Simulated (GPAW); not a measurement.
# Calculated records

### S/Hf(0001): simulated STM images

The cell holds 5 atoms: 4 Hf and 1 S. Cell: a = 3.200 Å, b = 3.200 Å, c = 25.881 Å, α = 90.0°, β = 90.0°, γ = 60.0°. Vacuum lies along c.

```
method                              : GPAW, PAW setups; slab in vacuum (and 1 further level or step)
program                             : GPAW 26.7.0
settings of one run                 : mode pw, cutoff 400 eV, PBE, k mesh (11, 11), fermi-dirac smearing, smearing width 0.1 eV, nbands 160, dipole on, probe 5.8 Å, height 4 Å, STM (-1.5, 2) V
cost                                : 3 runs, 35 min in all on 1 thread of Arm Neoverse V1, shared host (the runs of this entry)
notes                               : The images are of Tersoff-Hamann type: an s-wave tip, no tip-sample forces, heights closer than in a microscope. The in-plane lattice was kept as typed, which isn’t the functional’s own and leaves some strain; spin-orbit coupling and temperature are left out.
work function, upper and lower face : 5.841 and 4.379 eV
dipole along the normal             : -0.0720 e Å
corrugation at -1.5 V               : 0.156 Å
corrugation at 2 V                  : 0.0815 Å
```

The corrugation at constant current is largest at -1.5 V, where the tip height varies by 0.16 Å over the cell. Negative sample bias images filled states, positive bias empty ones. The two faces differ by 1.5 eV, the step that the slab's dipole makes (e p/(ε0 A) gives 1.5 eV), so the dipole layer is needed.

[Logs are printed without paths, hosts, clocks, repeated set-up lines and the standing remarks that a program may print on its own settings, such as how far it seeks lower states.]

[Hosts, paths, dates, database ids (printed as entryN), source tags and the programs' standing remarks are cut or masked in the printed files.]
